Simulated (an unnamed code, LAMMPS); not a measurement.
# A vacancy of B at several sites of glassy 79B2O3-21CaO (mol %) (83 atoms), part 6 of 6

Aim: make a vacancy of B at several sites of glassy 79B2O3-21CaO (mol %) (83 atoms), relax each, and compare their energies.

unnamed code; Kohn-Sham DFT, PBE, PAW (set soft_2), plane waves.

The cell: 30 B, 4 Ca and 49 O. The quench rate of 100 K/ps is orders of magnitude faster than experiment. The starting topology of bonds comes from the classical model. Only the Γ point is sampled, in a cell whose shortest periodic width is 10 Å.

So far. Step 9 (Vacancy of B, site B10): The relaxation converged after 28 steps, 1.04 eV below its start, with a largest force component of 0.022 eV/Å.

## 10. Vacancy of B, site B13

The site has 3 bonded neighbours (O3) at 1.37 Å on average. 

File input.yaml:

```yaml
crystal:
  lattice:
    - [9.64988, 0.0, 0.0]
    - [0.0, 9.64988, 0.0]
    - [0.0, 0.0, 9.64988]
  atoms:
    [... atom lines 1 to 9 left out ...]
    - { symbol: B, position: [0.8337, 0.38993, 0.36868] }
    - { symbol: B, position: [0.64842, 0.05155, 0.74778] }
    - { symbol: B, position: [0.80587, 0.6649, 0.33748] }
    - { symbol: B, position: [0.02474, 0.29729, 0.64781] }
    - { symbol: B, position: [0.74411, 0.30848, 0.67384] }
    - { symbol: B, position: [0.91991, 0.52755, 0.95256] }
    - { symbol: B, position: [0.10197, 0.41974, 0.41318] }
    [... atom lines 17 to 82 left out ...]
magnetization:
  spin_polarized: true
kpoints:
  mp_grid: { grid: [1, 1, 1] }
hamiltonian:
  xc: pbe
scf:
  occupations: { method: fermi_dirac, width: 0.025 }
  lower_state_search: "off"
output:
  forces: true
  eigenvalues: true
relax:
  f_tol: 0.05
  max_steps: 90
```

On the command line:

```sh
> dft run input.yaml --threads 4 --pin off --max-ram 8192MiB --backend cpu --events-out ev --progress --plain --runs-dir out
```

Numbers of over 12 decimals in the logs are rounded to 6 here.

Output:

```text
[...]
Crystal: 82 atoms, lattice volume = 898.599 Å³
Basis set: ecut = 420 eV, 17557 PW (Γ), exchange–correlation on 144×144×144 points (8 copies of the dense FFT grid, shifted against one another)
Bands: 294, of which v1, the nominal top of the filled ones, is band 211 counted from 1 (210 counted from 0)
Symmetry: 1 space group operations
[...]
k-points: 1
[...]
Starting moments: Σ|m| = 1.8 μB on 3 of 82 sites
[...]
SCF iter   1: F=—  HF=-39703.978287 eV  |F-HF|=—  |Δ(HF+E_count)|=         —  Δρ=6.52e-2 (↑6.52e-2 ↓6.32e-2)  dr2=2.25e2  dr2_m=6.53e-1  M=0.952 μB ∫|m|=1.312 μB  β_m=0.30  ethr=3.10e-3  ⟨swp⟩=10.5  Hψ=3025  notcnv=0  defer=110
[...]
SCF iter   3: F=—  HF=-39666.930614 eV  |F-HF|=—  |Δ(HF+E_count)|=    1.23e1  Δρ=2.88e-2 (↑2.34e-2 ↓2.88e-2)  dr2=2.48e1  dr2_m=1.29e0  M=2.958 μB ∫|m|=3.024 μB  β_m=0.30  ethr=3.10e-3  ⟨swp⟩=3.0  Hψ=1009  notcnv=0  defer=150
[...]
SCF iter  10: F=—  HF=-39660.929819 eV  |F-HF|=—  |Δ(HF+E_count)|=   3.78e-3  Δρ=3.38e-3 (↑2.12e-3 ↓3.38e-3)  dr2=2.89e-1  dr2_m=1.73e-2  M=3.000 μB ∫|m|=3.126 μB  β_m=0.30  ethr=1.47e-4  ⟨swp⟩=4.0  Hψ=465  notcnv=0  defer=152
[...]
SCF iter  12: F=—  HF=-39660.926929 eV  |F-HF|=—  |Δ(HF+E_count)|=   7.83e-2  Δρ=2.94e-3 (↑1.78e-3 ↓2.94e-3)  dr2=1.60e-1  dr2_m=1.87e-2  M=3.000 μB ∫|m|=3.126 μB  β_m=0.06  ethr=6.86e-5  ⟨swp⟩=2.5  Hψ=995  notcnv=0  defer=152
[...]
SCF iter  21: F=-39660.961051 eV  HF=-39660.961075 eV  |F-HF|=2.35e-5  |Δ(HF+E_count)|=   3.62e-6  Δρ=5.29e-5 (↑1.40e-5 ↓5.29e-5)  dr2=3.22e-5  dr2_m=5.48e-6  M=3.000 μB ∫|m|=3.141 μB  β_m=0.81  ethr=1.48e-8  ⟨swp⟩=16.0  Hψ=4321  notcnv=0
SCF iter  22: F=-39660.961071 eV  HF=-39660.961075 eV  |F-HF|=3.72e-6  |Δ(HF+E_count)|=   2.54e-7  Δρ=2.18e-5 (↑7.83e-6 ↓2.18e-5)  dr2=5.52e-6  dr2_m=8.61e-7  M=3.000 μB ∫|m|=3.141 μB  ethr=7.65e-9  ⟨swp⟩=2.5  Hψ=1724  notcnv=0
SCF 1 converged in 22 iterations: F = -39660.961071 eV  dr2 = 5.52e-6
[...]
relax step   1: F+E_penalty+E_count = -39660.96107099 eV  Δ(F+E_penalty+E_count) = +0.000e0 eV  max|allowed force component| = 1.289e0 eV/Å  Δτ_max = 0.0000 Å  (22 SCF iters, dr2 threshold 6.25e-5 eV, accepted)
[... from here on, the SCF cycles and remarks between the steps are left out ...]
relax step   2: F+E_penalty+E_count = -39661.53772281 eV  Δ(F+E_penalty+E_count) = -5.767e-1 eV  max|allowed force component| = 7.384e-1 eV/Å  Δτ_max = 0.1985 Å  (11 SCF iters, dr2 threshold 1.00e-4 eV, accepted)
relax step   3: F+E_penalty+E_count = -39661.83556294 eV  Δ(F+E_penalty+E_count) = -2.978e-1 eV  max|allowed force component| = 4.347e-1 eV/Å  Δτ_max = 0.1957 Å  (14 SCF iters, dr2 threshold 3.41e-5 eV, accepted)
relax step   4: F+E_penalty+E_count = -39662.00641271 eV  Δ(F+E_penalty+E_count) = -1.708e-1 eV  max|allowed force component| = 4.763e-1 eV/Å  Δτ_max = 0.1957 Å  (16 SCF iters, dr2 threshold 6.20e-5 eV, accepted)
relax step   5: F+E_penalty+E_count = -39662.13344044 eV  Δ(F+E_penalty+E_count) = -1.270e-1 eV  max|allowed force component| = 4.316e-1 eV/Å  Δτ_max = 0.1946 Å  (15 SCF iters, dr2 threshold 7.86e-5 eV, accepted)
relax step   6: F+E_penalty+E_count = -39662.36798946 eV  Δ(F+E_penalty+E_count) = -2.345e-1 eV  max|allowed force component| = 8.901e-1 eV/Å  Δτ_max = 0.1967 Å  (22 SCF iters, dr2 threshold 1.00e-4 eV, accepted)
relax step   7: F+E_penalty+E_count = -39662.70787943 eV  Δ(F+E_penalty+E_count) = -3.399e-1 eV  max|allowed force component| = 1.040e0 eV/Å  Δτ_max = 0.1942 Å  (22 SCF iters, dr2 threshold 1.00e-4 eV, accepted)
relax step   8: F+E_penalty+E_count = -39663.24524128 eV  Δ(F+E_penalty+E_count) = -5.374e-1 eV  max|allowed force component| = 1.530e0 eV/Å  Δτ_max = 0.1938 Å  (10 SCF iters, dr2 threshold 1.00e-4 eV, accepted)
relax step   9: F+E_penalty+E_count = -39663.77146092 eV  Δ(F+E_penalty+E_count) = -5.262e-1 eV  max|allowed force component| = 1.204e0 eV/Å  Δτ_max = 0.1943 Å  (8 SCF iters, dr2 threshold 1.00e-4 eV, accepted)
relax step  10: F+E_penalty+E_count = -39663.89680189 eV  Δ(F+E_penalty+E_count) = -1.253e-1 eV  max|allowed force component| = 8.971e-1 eV/Å  Δτ_max = 0.1161 Å  (7 SCF iters, dr2 threshold 1.00e-4 eV, accepted)
relax step  11: F+E_penalty+E_count = -39663.97792306 eV  Δ(F+E_penalty+E_count) = -8.112e-2 eV  max|allowed force component| = 4.014e-1 eV/Å  Δτ_max = 0.0663 Å  (6 SCF iters, dr2 threshold 1.00e-4 eV, accepted)
relax step  12: F+E_penalty+E_count = -39663.98447777 eV  Δ(F+E_penalty+E_count) = -6.555e-3 eV  max|allowed force component| = 5.428e-1 eV/Å  Δτ_max = 0.2000 Å  (8 SCF iters, dr2 threshold 3.22e-5 eV, accepted)
relax step  13: F+E_penalty+E_count = -39664.05388415 eV  Δ(F+E_penalty+E_count) = -6.941e-2 eV  max|allowed force component| = 1.675e-1 eV/Å  Δτ_max = 0.1015 Å  (7 SCF iters, dr2 threshold 5.90e-5 eV, accepted)
relax step  14: F+E_penalty+E_count = -39664.05812151 eV  Δ(F+E_penalty+E_count) = -4.237e-3 eV  max|allowed force component| = 2.786e-1 eV/Å  Δτ_max = 0.1671 Å  (9 SCF iters, dr2 threshold 2.67e-6 eV, accepted)
relax step  15: F+E_penalty+E_count = -39664.09156706 eV  Δ(F+E_penalty+E_count) = -3.345e-2 eV  max|allowed force component| = 1.104e-1 eV/Å  Δτ_max = 0.0516 Å  (7 SCF iters, dr2 threshold 7.39e-6 eV, accepted)
relax step  16: F+E_penalty+E_count = -39664.09627776 eV  Δ(F+E_penalty+E_count) = -4.711e-3 eV  max|allowed force component| = 1.439e-1 eV/Å  Δτ_max = 0.1609 Å  (10 SCF iters, accepted)
relax step  17: F+E_penalty+E_count = -39664.11149680 eV  Δ(F+E_penalty+E_count) = -1.522e-2 eV  max|allowed force component| = 9.638e-2 eV/Å  Δτ_max = 0.0320 Å  (8 SCF iters, dr2 threshold 3.25e-6 eV, accepted)
relax step  18: F+E_penalty+E_count = -39664.08345611 eV  Δ(F+E_penalty+E_count) = +2.804e-2 eV  max|allowed force component| = 2.833e-1 eV/Å  Δτ_max = 0.2000 Å  (9 SCF iters, dr2 threshold 4.17e-6 eV, rejected (line search))
relax step  19: F+E_penalty+E_count = -39664.11831055 eV  Δ(F+E_penalty+E_count) = -6.814e-3 eV  max|allowed force component| = 9.531e-2 eV/Å  Δτ_max = 0.0861 Å  (10 SCF iters, accepted)
relax step  20: F+E_penalty+E_count = -39664.11001067 eV  Δ(F+E_penalty+E_count) = +8.300e-3 eV  max|allowed force component| = 1.911e-1 eV/Å  Δτ_max = 0.1000 Å  (8 SCF iters, dr2 threshold 4.07e-6 eV, rejected (line search))
relax step  21: F+E_penalty+E_count = -39664.12147616 eV  Δ(F+E_penalty+E_count) = -3.166e-3 eV  max|allowed force component| = 1.091e-1 eV/Å  Δτ_max = 0.0484 Å  (10 SCF iters, accepted)
relax step  22: F+E_penalty+E_count = -39664.11372913 eV  Δ(F+E_penalty+E_count) = +7.747e-3 eV  max|allowed force component| = 1.723e-1 eV/Å  Δτ_max = 0.0500 Å  (7 SCF iters, dr2 threshold 1.16e-5 eV, rejected (line search))
relax step  23: F+E_penalty+E_count = -39664.12317672 eV  Δ(F+E_penalty+E_count) = -1.701e-3 eV  max|allowed force component| = 3.023e-2 eV/Å  Δτ_max = 0.0240 Å  (10 SCF iters, accepted)
SCF converged after 10 iterations
Magnetization: 0.9944 μB (210.9972 up, 210.0028 down)
Absolute magnetization: 1.0842 μB (∫|ρ↑−ρ↓|, with the PAW one-centre terms)
[...]
Per-site moments (μB) at R_I (Å): [(-3.661365914431318e-5, 0.557000), (-1.735456806260763e-5, 0.552170), (3.512982181548253e-6, 0.559642), (-7.172873533833913e-6, 0.548047), (-6.496703440399274e-6, 0.564867), [...]
Free energy (F): -39664.123177 eV
[...]
Internal energy: -39664.121299 eV  (E = F + TS)
E sigma→0 (E₀):  -39664.122238 eV
Entropy (-TS):   -0.001877 eV (-0.023 meV/atom)
Fermi energy:    3.317593 eV
[...]
Σ components = -39664.123177   (vs F -39664.123177, Δ=0.00e0)
--- Forces (eV/Å), atoms counted from 1 ---
  atom   1  B     -0.00783198    -0.00016517    -0.00506164
  atom   2  B      0.00647774    -0.00227477    -0.00391190
  atom   3  B     -0.00375343     0.00514270    -0.00312422
  atom   4  B      0.01213990     0.00420165    -0.00600503
[...]
atom  82  O     -0.00130844    -0.00258080     0.00575257
  max |Σ_I F_I| component: 3.77e-5 eV/Å
--- Band table (eV) ---
[...]
--- Relaxed structure (23 steps of the walk, 20 accepted, 0 SCFs on fresh bases) ---
  F+E_penalty+E_count = -39664.12317672 eV   max|allowed force component| = 3.023e-2 eV/Å
  atoms:
    - { symbol: B, position: [0.349063, 0.327099, 0.334634] }
    - { symbol: B, position: [0.172338, 0.220246, 0.874062] }
    - { symbol: B, position: [0.512085, 0.480546, 0.670393] }
    - { symbol: B, position: [0.065016, 0.083025, 0.500659] }
[...]
- { symbol: O, position: [0.659271, 0.950850, 0.615074] }
```

Run time: 4.6 min. Hardware: 4 threads of Intel Xeon Platinum 8488C (Sapphire Rapids), shared host; peak memory 1.8 GiB; 18 min of CPU time.

The relaxation converged after 23 steps, 3.16 eV below its start, with a largest force component of 0.030 eV/Å.

The surroundings of the place of the removed atom, after relaxation: 10 atoms, nearest first, with positions taken from that point. Atoms keep their numbers of the cell before the removal, where the removed atom was number 13.

```csv
atom,x,y,z,distance (Å),bonds,moment (μB)
O61,0.60,0.16,-0.50,0.80,3,0.19
O48,-0.95,-1.25,0.81,1.77,2,0.23
O80,0.34,1.46,-0.98,1.79,3,0.15
Ca32,-1.49,0.88,0.63,1.84,7,0.00
B8,1.17,-0.87,-1.48,2.08,4,0.00
B26,-0.45,-1.95,1.85,2.72,3,0.00
O41,1.80,-1.95,-0.71,2.75,3,0.00
O37,0.19,-1.39,-2.41,2.79,3,0.00
O68,-0.21,1.91,2.13,2.87,3,0.00
B11,-0.61,1.79,-2.22,2.91,4,0.00
```

The column of bonds counts only the pairs O-O within 1.49 Å, O-B within 1.83 Å, O-Ca within 3.08 Å; other neighbours, such as metal atoms beside each other in a compound, aren't counted, and periodic images can show an atom twice.

The largest move is 1.27 Å, by Ca32.

## 11. The sites compared

All these cells hold the same atoms, so their energies can be compared with no chemical potential.

```csv
site,neighbours,mean distance (Å),atoms within 6 Å,energy over the best site (eV),before relaxation (eV),gain on relaxing (eV),moment (μB)
B13,O3,1.37,88,0.00,0.33,3.16,1.0
B4,O3,1.38,75,0.24,0.00,2.60,3.0
B11,O4,1.48,80,1.38,1.34,2.80,1.0
B22,O3,1.37,82,2.46,0.29,0.66,3.0
B10,O3,1.38,78,2.49,0.69,1.04,3.0
B26,O3,1.37,84,2.88,0.69,0.65,3.0
```

Neighbours are those of the relaxed host within 1.83 Å (O-B); other pairs aren't counted.

## 12. Outcome

The cheapest site is B13 (3 neighbours, O3); the dearest, B26 (3 neighbours, O3), costs 2.9 eV more. By coordination the energies over the best site are 0.00 to 2.88 eV with 3 neighbours and 1.38 eV with 4 neighbours. The chemistry differs between sites, which can decide the order more than coordination does: at B13 an O–O bond under 1.6 Å formed and O moved to within 0.8 Å of the empty place; at B11 an O–O bond under 1.6 Å formed; at B22 O moved to within 1.0 Å of the empty place; at B10 O moved to within 0.9 Å of the empty place. Relaxation changes the order: the best site before relaxing was B4.

Caveats: Defects are neutral and interact with their images. The reference ran with fixed occupations, but 6 of the 6 defect cells with fermi-dirac smearing of 0.025 eV, spin polarised. In a disordered cell the relaxation can also rearrange atoms far from the site. In the spin-polarised runs the search for a state of lower energy was switched off. Only 6 of the 30 B sites were tried; unless symmetry makes the others alike to these, a cheaper one may exist. A local or semilocal functional tends to spread out the unpaired spin of such defects. Sites that ended on different moments differ in electronic state too.

The DFT runs together took 28 min of wall time.

[Logs are printed without paths, hosts, clocks, repeated set-up lines and the standing remarks that a program may print on its own settings, such as how far it seeks lower states.]

[Hosts, paths, dates, database ids (printed as entryN), source tags and the programs' standing remarks are cut or masked in the printed files.]
